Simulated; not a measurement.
## SiBi (built on the sites of a database entry of SnSb): heat capacity C_V against temperature, fitted and tested on a withheld row

System: SiBi (built on the sites of a database entry of SnSb), 1 Si and 1 Bi in the cell, space group Fm-3m. Cell as run: a = 4.100, b = 4.100, c = 4.100 Å, angles 60.0, 60.0, 60.0°, 2 atoms. From the study “SiBi (built on the sites of a database entry of SnSb): from the cell to its phonons”.

Method: DFT PBEsol, scalar-relativistic, plane waves, PAW. Settings shared by all rows: cutoff 420 eV, 12×12×12 k-mesh, 4×4×4 q-mesh, Methfessel-Paxton occupations, smearing width 0.15 eV. The program's warnings: eigensolver not converged. The phonon runs are without spin polarisation, although the cell has an odd electron count. Spin-orbit coupling is left out, which can matter for the heavy elements here. A phonon run warned that its eigensolver left some bands unconverged in a pass. The starting cell was built on a prototype and not taken from a measurement, so the phase need not exist. These are harmonic frequencies at zero temperature: anharmonic shifts, linewidths and thermal expansion are left out.

Harmonic thermodynamic functions per atom, from the density of states. Interpolated from a 4×4×4 q mesh.

Computed values, one withheld:

```
temperature (K)  heat capacity C_V (J/mol-atom/K)
              0                              0.00
             50                             11.37
            100                             18.66
            200                             22.96
            300                             24.02
            400                             24.41
            500                                 ?
            600                             24.70
            700                             24.77
            800                             24.81
            900                             24.84
           1000                             24.86
```

Fit the rows given and predict the heat capacity C_V at temperature = 500 K.

**Law.** At high temperature the harmonic heat capacity approaches 3R as C_V = 3R (1 − Θ²/20T² + b/T⁴), a parabola in 1/T², with Θ the second-moment Debye temperature. Only rows above 0.85 × 3R are used. In symbols, C_V = c0 + c1 w + c2 w², w = 10⁴/T², with heat capacity C_V in J/mol-atom/K.

**Fit.** Least squares on 8 rows gives c0 = 24.9446, c1 = -8.6881 and c2 = 3.0051.

```
temperature (K)         w  computed     fit  computed − fit
            200      0.25     22.96  22.960           0.000
            300   0.11111     24.02  24.016           0.004
            400    0.0625     24.41  24.413          -0.003
            600  0.027778     24.70  24.706          -0.006
            700  0.020408     24.77  24.769           0.001
            800  0.015625     24.81  24.810           0.000
            900  0.012346     24.84  24.838           0.002
           1000      0.01     24.86  24.858           0.002
```

The intercept, 24.94, stands against 3R = 24.94 J/(mol K). From the linear term, Θ = √(−20 × 10⁴ c1 / c0) = 264 K.

**Prediction.** At temperature = 500 K, w = 0.04, so the law predicts 24.602 J/mol-atom/K. The computed value is 24.60 J/mol-atom/K, within one unit of its last digit of the prediction. The row lies between fitted rows, so this is an interpolation. The miss is of the size of the rounding of the printed values.

Run time: 4.3 min on 4 threads of Arm Neoverse V1, shared host (DFPT phonons, PBEsol, SiBi, 2 atoms, k-mesh 12×12×12, cutoff 420 eV, q-mesh 4×4×4).

[Logs are printed without paths, hosts, clocks, repeated set-up lines and the standing remarks that a program may print on its own settings, such as how far it seeks lower states.]

[Hosts, paths, dates, database ids (printed as entryN), source tags and the programs' standing remarks are cut or masked in the printed files.]
